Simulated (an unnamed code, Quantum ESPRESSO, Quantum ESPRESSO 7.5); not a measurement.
**The work function of Rh(111), 5 layers, one monolayer of H on hcp sites, level by level**

How much energy does it take to lift an electron out of Rh(111), 5 layers, one monolayer of H on hcp sites, and how far do the settings matter?

Method: plane-wave DFT, PBE, GBRV ultrasoft pseudopotentials (geometry and cross-check by the unnamed code with PAW datasets; geometry under PBE), in Quantum ESPRESSO 7.5.

**1. The structure**

The cell holds 6 atoms: 5 Rh and 1 H. Cell: a = 2.687 Å, b = 2.687 Å, c = 27.776 Å, α = 90.0°, β = 90.0°, γ = 60.0°. It derives from Rh. Vacuum lies along c.

**2. Relaxation with the unnamed code**

The geometry comes first, from a plane-wave PAW code, so that the later runs on this slab share one structure.

File input.yaml:

```yaml
crystal:
  lattice:
    - [2.6870057685, 0.0, 0.0]
    - [1.3435028843, 2.3270152556, 0.0]
    - [0.0, 0.0, 27.7757240917]
  atoms:
    - { symbol: Rh, position: [0.6666666667, 0.6666666667, 0.2988220927] }
    - { symbol: Rh, position: [0.0, 0.0, 0.3778094493] }
    - { symbol: Rh, position: [0.3333333333, 0.3333333333, 0.4567968059] }
    - { symbol: Rh, position: [0.6666666667, 0.6666666667, 0.5357841624] }
    - { symbol: Rh, position: [0.0, 0.0, 0.614771519] }
    - { symbol: H, position: [0.6666666667, 0.6666666667, 0.6423372723] }
kpoints:
  mp_grid: { grid: [12, 12, 1] }
hamiltonian:
  xc: pbe
scf:
  occupations: { method: fermi_dirac, width: 0.1 }
  convergence: { dr2_threshold: 1.0e-08 }
efield:
  axis: 3
  dipole_correction: true
  ramp_position: 0.97
  ramp_width: 0.04
relax:
  f_tol: 0.01
  constraints: [{ sites: [0, 1, 2] }]
output:
  write_potential: true
  write_density: true
  volumetric_format: npy
```

Started as:

```console
$ dft run input.yaml --threads 4 --pin off --max-ram 8192MiB --backend cpu --events-out ev --progress --plain --runs-dir out
```

Numbers of over 12 decimals in the logs are rounded to 6 here.

Output:

```text
Engine: dft, aarch64-unknown-linux-gnu
Pseudopotentials: kind: paw
Pseudopotential: Rh, paw, valence charge 17, recommended cutoff 420 eV (normal), Rh.paw
Pseudopotential: H, paw, valence charge 1, recommended cutoff 420 eV (normal), H.paw
Functional definition: PBE
  parameter kappa = 0.804
  parameter beta = 0.066725
  exchange = pbe_x(kappa = kappa, mu = beta*pi^2/3)
  correlation = pbe_c(beta = beta)
Crystal: 6 atoms, lattice volume = 173.673 Å³
Basis set: ecut = 420 eV, 3459 PW (Γ), exchange–correlation on 36×36×384 points (8 copies of the dense FFT grid, shifted against one another)
Bands: 52, of which v1, the nominal top of the filled ones, is band 43 counted from 1 (42 counted from 0)
Symmetry: 6 space group operations
Space group: P3m1 (ITA 156), of the structure as read, at distance tolerance 5.6e-5 Å
k-points: 19 of 144 (time reversal used)
Non-local potential: Rh, projectors of the file, l = 0: 3, l = 1: 2, l = 2: 2, l = 3: 1
Non-local potential: H, projectors of the file, l = 0: 2, l = 1: 1
PAW form: soft (Blöchl's): semilocal exchange-correlation on the pseudo side does not see the compensation charge
PAW one-centre angular grid: Rh, 590 points (default); XC on 64 Gauss nodes
PAW one-centre angular grid: H, 110 points (default); XC on 64 Gauss nodes
Initial density: superposition of atomic densities (neutral atoms: chi_scale 0, normalization atom), corrected by the library's trained network
Initial wavefunctions: pseudopotential atomic-orbital guess
Functional: x = pbe(κ = 0.804, μ = 0.219515), c = pbe(β = 0.066725)
SCF iter   1: F=—  HF=-32029.178731 eV  |F-HF|=—  |Δ(HF+E_count)|=         —  Δρ=7.70e-3  dr2=8.54e-1  ethr=1.77e-3  p=0.021 e·Å  D=2.14e-2 V/Å  ΔV_dip=-0.59 eV  dr2_dipole=1.97e-1  V_vac-E_F(+/−)=4.35/4.94 eV  ⟨swp⟩=9.1  Hψ=4522  notcnv=0  defer=5
efield: sawtooth ramp at fractional position 0.9700 (set: `efield.ramp_position`, or a place that a band, a saddle search or an elastic batch's reference lends), width 0.0400; the density the first Hamiltonian is built on has a dipole p = 0.021 e·Å; the dipole correction subtracts the counter field D = 2.14e-2 V/Å, which shifts the + side's vacuum level by -0.59 eV against the − side's; the planar-averaged density in the ramp window peaks in size at 8.2e-6 e/Å³
preconditioner: auto → LDOS  [metal: Δε(μ)=0.061 eV  Ē_g=6.140 eV  σ=0.100 eV  W_gap=0.15  n_scr=20 (ndim 8)  ℏωp=19.1 eV  f_vac=0.555  D(μ)=7.08/eV (n_scr^D=42)  β→1.0]
SCF iter   2: F=—  HF=-32029.169339 eV  |F-HF|=—  |Δ(HF+E_count)|=   9.39e-3  Δρ=2.97e-3  dr2=2.58e-2  ethr=9.94e-4  p=-0.001 e·Å  D=-6.94e-4 V/Å  ΔV_dip=0.02 eV  dr2_dipole=2.21e-4  V_vac-E_F(+/−)=5.20/5.18 eV  ⟨swp⟩=2.6  Hψ=1228  notcnv=0  defer=12
SCF iter   3: F=—  HF=-32029.167121 eV  |F-HF|=—  |Δ(HF+E_count)|=   2.22e-3  Δρ=1.57e-3  dr2=1.39e-2  ethr=3.00e-5  p=0.003 e·Å  D=2.62e-3 V/Å  ΔV_dip=-0.07 eV  dr2_dipole=2.75e-5  V_vac-E_F(+/−)=5.10/5.17 eV  ⟨swp⟩=3.1  Hψ=2044  notcnv=0  defer=12
SCF iter   4: F=—  HF=-32029.164905 eV  |F-HF|=—  |Δ(HF+E_count)|=   2.22e-3  Δρ=4.07e-4  dr2=8.44e-4  ethr=1.62e-5  p=0.001 e·Å  D=1.15e-3 V/Å  ΔV_dip=-0.03 eV  dr2_dipole=9.68e-6  V_vac-E_F(+/−)=5.15/5.18 eV  ⟨swp⟩=2.0  Hψ=1479  notcnv=0  defer=12
SCF iter   5: F=—  HF=-32029.164876 eV  |F-HF|=—  |Δ(HF+E_count)|=   2.90e-5  Δρ=1.61e-4  dr2=1.24e-4  ethr=9.81e-7  p=0.001 e·Å  D=5.35e-4 V/Å  ΔV_dip=-0.01 eV  dr2_dipole=2.33e-8  V_vac-E_F(+/−)=5.16/5.18 eV  ⟨swp⟩=2.1  Hψ=1394  notcnv=0  defer=12
SCF iter   6: F=—  HF=-32029.164887 eV  |F-HF|=—  |Δ(HF+E_count)|=   1.07e-5  Δρ=4.53e-5  dr2=1.40e-5  ethr=1.44e-7  p=0.000 e·Å  D=3.34e-4 V/Å  ΔV_dip=-0.01 eV  dr2_dipole=2.97e-8  V_vac-E_F(+/−)=5.17/5.18 eV  ⟨swp⟩=1.6  Hψ=1169  notcnv=0  defer=12
SCF iter   7: F=—  HF=-32029.164865 eV  |F-HF|=—  |Δ(HF+E_count)|=   2.26e-5  Δρ=1.61e-5  dr2=1.01e-6  ethr=1.63e-8  p=0.000 e·Å  D=2.84e-4 V/Å  ΔV_dip=-0.01 eV  dr2_dipole=8.41e-8  V_vac-E_F(+/−)=5.17/5.18 eV  ⟨swp⟩=2.2  Hψ=1403  notcnv=0  defer=12
SCF iter   8: F=—  HF=-32029.164874 eV  |F-HF|=—  |Δ(HF+E_count)|=   9.69e-6  Δρ=5.02e-6  dr2=1.90e-7  ethr=1.17e-9  p=0.000 e·Å  D=2.83e-4 V/Å  ΔV_dip=-0.01 eV  dr2_dipole=6.29e-8  V_vac-E_F(+/−)=5.17/5.18 eV  ⟨swp⟩=2.2  Hψ=1473  notcnv=0  defer=11
SCF iter   9: F=—  HF=-32029.164874 eV  |F-HF|=—  |Δ(HF+E_count)|=   9.14e-8  Δρ=1.94e-6  dr2=2.08e-8  ethr=2.21e-10  p=0.000 e·Å  D=2.89e-4 V/Å  ΔV_dip=-0.01 eV  dr2_dipole=4.55e-9  V_vac-E_F(+/−)=5.17/5.18 eV  ⟨swp⟩=2.1  Hψ=1323  notcnv=0  defer=11
SCF iter  10: F=-32029.164874 eV  HF=-32029.164874 eV  |F-HF|=1.20e-8  |Δ(HF+E_count)|=   1.19e-8  Δρ=7.24e-7  dr2=1.81e-9  ethr=1.16e-11  p=0.000 e·Å  D=2.89e-4 V/Å  ΔV_dip=-0.01 eV  dr2_dipole=4.61e-10  V_vac-E_F(+/−)=5.17/5.18 eV  ⟨swp⟩=10.1  Hψ=7099  notcnv=0
SCF 1 converged in 10 iterations: F = -32029.164874 eV  dr2 = 1.81e-9
  greatest PAW one-centre occupation: 1.000 electrons in one spin orbital (limit 2), on the Rh atom at site 4 (counted from 0), in its partial waves of l = 0
relax step   1: F+E_penalty+E_count = -32029.16487433 eV  Δ(F+E_penalty+E_count) = +0.000e0 eV  max|allowed force component| = 1.107e0 eV/Å  Δτ_max = 0.0000 Å  (10 SCF iters, accepted)
Initial density: handed on by an earlier stage of this run
Initial wavefunctions: those handed on with the density
iter 1 solved again at ethr=1.12e-4 eV; its pass at ethr=3.10e-3 eV (dr2=9.61e-2 eV) is discarded
SCF iter   1: F=—  HF=-32029.296583 eV  |F-HF|=—  |Δ(HF+E_count)|=         —  Δρ=7.22e-3  dr2=8.14e-2  ethr=1.12e-4  p=0.000 e·Å  D=2.92e-4 V/Å  ΔV_dip=-0.01 eV  dr2_dipole=6.46e-3  V_vac-E_F(+/−)=5.16/5.17 eV  ⟨swp⟩=1.7  Hψ=3723  notcnv=0  defer=10
efield: sawtooth ramp at fractional position 0.9700 (set: `efield.ramp_position`, or a place that a band, a saddle search or an elastic batch's reference lends), width 0.0400; the density the first Hamiltonian is built on has a dipole p = 0.000 e·Å; the dipole correction subtracts the counter field D = 2.92e-4 V/Å, which shifts the + side's vacuum level by -0.01 eV against the − side's; the planar-averaged density in the ramp window peaks in size at 4.3e-6 e/Å³
preconditioner: auto → LDOS  [metal: Δε(μ)=0.048 eV  Ē_g=6.092 eV  σ=0.100 eV  W_gap=0.12  n_scr=20 (ndim 8)  ℏωp=19.1 eV  f_vac=0.550  D(μ)=6.93/eV (n_scr^D=22)  β→1.0]
SCF iter   2: F=—  HF=-32029.289294 eV  |F-HF|=—  |Δ(HF+E_count)|=   7.29e-3  Δρ=3.67e-3  dr2=1.34e-2  ethr=9.47e-5  p=-0.003 e·Å  D=-3.54e-3 V/Å  ΔV_dip=0.10 eV  dr2_dipole=2.33e-4  V_vac-E_F(+/−)=5.27/5.17 eV  ⟨swp⟩=2.6  Hψ=1770  notcnv=0  defer=10
[...]
SCF iter   6: F=—  HF=-32029.301992 eV  |F-HF|=—  |Δ(HF+E_count)|=   1.57e-5  Δρ=1.73e-5  dr2=2.15e-6  ethr=1.36e-8  p=-0.000 e·Å  D=-2.62e-4 V/Å  ΔV_dip=0.01 eV  dr2_dipole=1.03e-7  V_vac-E_F(+/−)=5.17/5.17 eV  ⟨swp⟩=2.2  Hψ=1513  notcnv=0  defer=10
SCF iter   7: F=—  HF=-32029.301996 eV  |F-HF|=—  |Δ(HF+E_count)|=   3.65e-6  Δρ=6.93e-6  dr2=2.04e-7  ethr=2.50e-9  p=-0.000 e·Å  D=-2.56e-4 V/Å  ΔV_dip=0.01 eV  dr2_dipole=3.18e-10  V_vac-E_F(+/−)=5.17/5.17 eV  ⟨swp⟩=1.7  Hψ=1195  notcnv=0  defer=10
SCF iter   8: F=—  HF=-32029.301996 eV  |F-HF|=—  |Δ(HF+E_count)|=   1.85e-7  Δρ=1.62e-6  dr2=1.62e-8  ethr=2.38e-10  p=-0.000 e·Å  D=-2.65e-4 V/Å  ΔV_dip=0.01 eV  dr2_dipole=4.42e-9  V_vac-E_F(+/−)=5.17/5.17 eV  ⟨swp⟩=2.1  Hψ=1358  notcnv=0  defer=10
SCF iter   9: F=-32029.301996 eV  HF=-32029.301996 eV  |F-HF|=4.25e-9  |Δ(HF+E_count)|=   2.08e-8  Δρ=6.04e-7  dr2=1.75e-9  ethr=1.16e-11  p=-0.000 e·Å  D=-2.69e-4 V/Å  ΔV_dip=0.01 eV  dr2_dipole=6.27e-10  V_vac-E_F(+/−)=5.17/5.17 eV  ⟨swp⟩=9.5  Hψ=6864  notcnv=0
SCF 3 converged in 9 iterations: F = -32029.301996 eV  dr2 = 1.75e-9
relax step   3: F+E_penalty+E_count = -32029.30199607 eV  Δ(F+E_penalty+E_count) = -1.563e-2 eV  max|allowed force component| = 1.096e-1 eV/Å  Δτ_max = 0.0872 Å  (9 SCF iters, accepted)
SCF iter   1: F=—  HF=-32029.302634 eV  |F-HF|=—  |Δ(HF+E_count)|=         —  Δρ=8.23e-4  dr2=4.01e-4  ethr=1.11e-5  p=-0.000 e·Å  D=-2.69e-4 V/Å  ΔV_dip=0.01 eV  dr2_dipole=6.90e-6  V_vac-E_F(+/−)=5.17/5.17 eV  ⟨swp⟩=2.7  Hψ=1943  notcnv=0  defer=11
efield: sawtooth ramp at fractional position 0.9700 (set: `efield.ramp_position`, or a place that a band, a saddle search or an elastic batch's reference lends), width 0.0400; the density the first Hamiltonian is built on has a dipole p = -0.000 e·Å; the dipole correction subtracts the counter field D = -2.69e-4 V/Å, which shifts the + side's vacuum level by +0.01 eV against the − side's; the planar-averaged density in the ramp window peaks in size at 2.8e-6 e/Å³
preconditioner: auto → LDOS  [metal: Δε(μ)=0.049 eV  Ē_g=6.063 eV  σ=0.100 eV  W_gap=0.12  n_scr=20 (ndim 8)  ℏωp=19.1 eV  f_vac=0.548  D(μ)=6.99/eV (n_scr^D=22)  β→1.0]
SCF iter   2: F=—  HF=-32029.302600 eV  |F-HF|=—  |Δ(HF+E_count)|=   3.38e-5  Δρ=4.26e-4  dr2=2.44e-4  ethr=4.66e-7  p=-0.000 e·Å  D=-3.37e-4 V/Å  ΔV_dip=0.01 eV  dr2_dipole=5.36e-7  V_vac-E_F(+/−)=5.17/5.16 eV  ⟨swp⟩=3.0  Hψ=2194  notcnv=0  defer=11
SCF iter   3: F=—  HF=-32029.302538 eV  |F-HF|=—  |Δ(HF+E_count)|=   6.20e-5  Δρ=8.51e-5  dr2=2.58e-5  ethr=2.84e-7  p=-0.000 e·Å  D=-4.56e-4 V/Å  ΔV_dip=0.01 eV  dr2_dipole=4.57e-6  V_vac-E_F(+/−)=5.18/5.16 eV  ⟨swp⟩=2.1  Hψ=1597  notcnv=0  defer=11
SCF iter   4: F=—  HF=-32029.302517 eV  |F-HF|=—  |Δ(HF+E_count)|=   2.12e-5  Δρ=3.25e-5  dr2=6.85e-6  ethr=3.00e-8  p=-0.000 e·Å  D=-3.53e-4 V/Å  ΔV_dip=0.01 eV  dr2_dipole=1.59e-6  V_vac-E_F(+/−)=5.17/5.16 eV  ⟨swp⟩=2.9  Hψ=1754  notcnv=0  defer=11
SCF iter   5: F=—  HF=-32029.302519 eV  |F-HF|=—  |Δ(HF+E_count)|=   2.50e-6  Δρ=1.29e-5  dr2=5.47e-7  ethr=7.97e-9  p=-0.000 e·Å  D=-3.50e-4 V/Å  ΔV_dip=0.01 eV  dr2_dipole=1.76e-7  V_vac-E_F(+/−)=5.17/5.16 eV  ⟨swp⟩=2.5  Hψ=1475  notcnv=0  defer=11
SCF iter   6: F=—  HF=-32029.302519 eV  |F-HF|=—  |Δ(HF+E_count)|=   1.30e-7  Δρ=4.44e-6  dr2=1.51e-7  ethr=6.36e-10  p=-0.000 e·Å  D=-3.43e-4 V/Å  ΔV_dip=0.01 eV  dr2_dipole=3.57e-8  V_vac-E_F(+/−)=5.17/5.16 eV  ⟨swp⟩=2.2  Hψ=1417  notcnv=0  defer=11
SCF iter   7: F=—  HF=-32029.302519 eV  |F-HF|=—  |Δ(HF+E_count)|=   2.63e-8  Δρ=1.29e-6  dr2=1.06e-8  ethr=1.75e-10  p=-0.000 e·Å  D=-3.39e-4 V/Å  ΔV_dip=0.01 eV  dr2_dipole=1.61e-9  V_vac-E_F(+/−)=5.17/5.16 eV  ⟨swp⟩=2.1  Hψ=1343  notcnv=0  defer=11
SCF iter   8: F=-32029.302519 eV  HF=-32029.302519 eV  |F-HF|=3.70e-9  |Δ(HF+E_count)|=   1.56e-8  Δρ=4.48e-7  dr2=1.27e-9  ethr=1.16e-11  p=-0.000 e·Å  D=-3.38e-4 V/Å  ΔV_dip=0.01 eV  dr2_dipole=1.72e-11  V_vac-E_F(+/−)=5.17/5.16 eV  ⟨swp⟩=9.3  Hψ=6636  notcnv=0
SCF 4 converged in 8 iterations: F = -32029.302519 eV  dr2 = 1.27e-9
relax step   4: F+E_penalty+E_count = -32029.30251937 eV  Δ(F+E_penalty+E_count) = -5.233e-4 eV  max|allowed force component| = 6.580e-3 eV/Å  Δτ_max = 0.0107 Å  (8 SCF iters, accepted)
NSCF: frozen V_eff on 19 k-points
the band table was solved once a step of the walk had ended and its energy, with any forces and stress, was formed, with the checks that follow a solve (5176 applications of the Hamiltonian). They found nothing against the state; the energy, forces and stress were not computed again (output.eigenvalues in the input reference)
WARN: The output density's exchange-correlation potential varies sharply where the density is thin. Do not read a vacuum level from v_tot or v_xc, or from such a field of the output density. On a cell that repeats whose density bears no net charge and no dipole along the vacuum's axis use v_es (v_loc + v_h of the components); under efield.dipole_correction with no amplitude use v_es + v_field, which holds any externa [...]
SCF converged after 8 iterations
Free energy (F): -32029.302519 eV
Harris-Foulkes:  -32029.302519 eV  (|F-HF|=3.70e-9)
Internal energy: -32029.064175 eV  (E = F + TS)
E sigma→0 (E₀):  -32029.183347 eV
Entropy (-TS):   -0.238344 eV (-39.724 meV/atom)
Fermi energy:    5.861623 eV
Dipole field:    D = -0.000344 V/Å  (p = -0.000330 e·Å, saw-weighted, corrected)
Work function:   Φ+ = 5.1739 eV   Φ− = 5.1643 eV
Levels:          The Fermi level and band energies are counted from a zero that moves with the ramp; work functions are not
--- Per-component energies (eV) ---
  E_band       = -1817.373230
  E_kinetic    = 2878.555478
  E_local      = -187920.562672  (includes V_loc(G=0)·N_el)
  E_nonlocal   = 1776.142246
  E_hartree    = 92104.006599
  E_xc         = -1116.947378
  E_vxc        = -1402.335285  (∫ρ·V_xc dr)
  E_paw        = -17935.747824  (= ΣΔE_a)
  E_vpaw       = -1357.158313  (= ΣTr[D̂ρ^β])
  E_aug_tail   = 0.002987  (compensation charges beyond the density's cutoff)
  E_efield     = 0.000000  (sawtooth field / dipole correction)
  E_vefield    = -0.024792  (∫n·V_field dr)
  E_ewald      = 78185.486388
  E_smearing   = -0.238344  (= −TS)
  E_closure    = -0.000000  (closes the sum)
  Σ components = -32029.302519   (vs F -32029.302519, Δ=0.00e0)
--- Forces (eV/Å), atoms counted from 1 ---
  atom   1  Rh     0.00000000     0.00000000     0.07895326
  atom   2  Rh     0.00000000    -0.00000000    -0.16395018
  atom   3  Rh     0.00000000    -0.00000000     0.08359453
  atom   4  Rh    -0.00000000     0.00000000     0.00658036
  atom   5  Rh    -0.00000000     0.00000000    -0.00488769
  atom   6  H      0.00000000    -0.00000000    -0.00028265
  max |Σ_I F_I| component: 7.62e-6 eV/Å
--- Band table (eV; the first three rows and the last of 19) ---
  k-point 0: bands = [... 39 lower, 4.8338, 4.8338, 4.9496, 4.9496, 4.9889, 5.3374, 5.3374, 5.9032, ... 5 higher]
  k-point 1: bands = [... 39 lower, 4.2467, 4.6462, 4.6480, 4.9855, 5.0122, 5.2766, 5.3437, 5.7728, ... 5 higher]
  k-point 2: bands = [... 39 lower, 4.0244, 4.2638, 4.4897, 4.6320, 4.9505, 5.3373, 5.3517, 5.9143, ... 5 higher]
  k-point 18: bands = [... 39 lower, 4.8109, 5.6241, 5.7673, 6.0629, 6.1074, 6.1403, 9.7369, 12.6823, ... 5 higher]
--- Relaxed structure (4 steps of the walk, 4 accepted, 0 SCFs on fresh bases) ---
  F+E_penalty+E_count = -32029.30251937 eV   max|allowed force component| = 6.580e-3 eV/Å
  atoms:
    - { symbol: Rh, position: [0.666667, 0.666667, 0.298822] }
    - { symbol: Rh, position: [-2.1587669922548894e-17, -2.1587669922548897e-17, 0.3778094493] }
    - { symbol: Rh, position: [0.333333, 0.333333, 0.4567968059] }
    - { symbol: Rh, position: [0.666667, 0.666667, 0.536375] }
    - { symbol: Rh, position: [-2.1587669922548894e-17, -2.1587669922548894e-17, 0.617852] }
    - { symbol: H, position: [0.666667, 0.666667, 0.652777] }
```

Elapsed: 18 s, on 4 threads of Arm Neoverse V1, shared host; peak memory 0.55 GiB; 71 s of CPU time.

Relaxation path:

| step | energy less that of the first step (eV) | largest force component (eV/Å) |
| --- | --- | --- |
| 1 | 0.0000 | 1.1074 |
| 2 | -0.1215 | 0.3628 |
| 3 | -0.1371 | 0.1096 |
| 4 | -0.1376 | 0.0066 |

The atoms that moved most (Å):

| atom | dx | dy | dz | length |
| --- | --- | --- | --- | --- |
| H6 | 0.000 | 0.000 | 0.290 | 0.290 |
| Rh5 | 0.000 | 0.000 | 0.086 | 0.086 |
| Rh4 | 0.000 | 0.000 | 0.016 | 0.016 |

The relaxation lowers the energy by 23 meV an atom. Held were the atoms numbered 1, 2 and 3; the forces quoted are those on the free ones.

Numbers from this step:

- free energy: -32029.3025 eV
- energy at zero smearing: -32029.1833 eV
- smearing term TS: 0.2383 eV
- Fermi energy: 5.862 eV
- symmetry operations: 6
- work function of the upper face: 5.174 eV
- work function of the lower face: 5.164 eV
- dipole along the normal: -3.30e-4 e·Å

(Part 1 of 7 ends here.)

[Logs are printed without paths, hosts, clocks, repeated set-up lines and the standing remarks that a program may print on its own settings, such as how far it seeks lower states.]

[Hosts, paths, dates, database ids (printed as entryN), source tags and the programs' standing remarks are cut or masked in the printed files.]

[Maps of the electrostatic potential energy from the unnamed code leave out the sawtooth potential of an applied field or a dipole correction, so their vacuum need not be flat; planar profiles and work functions include it.]
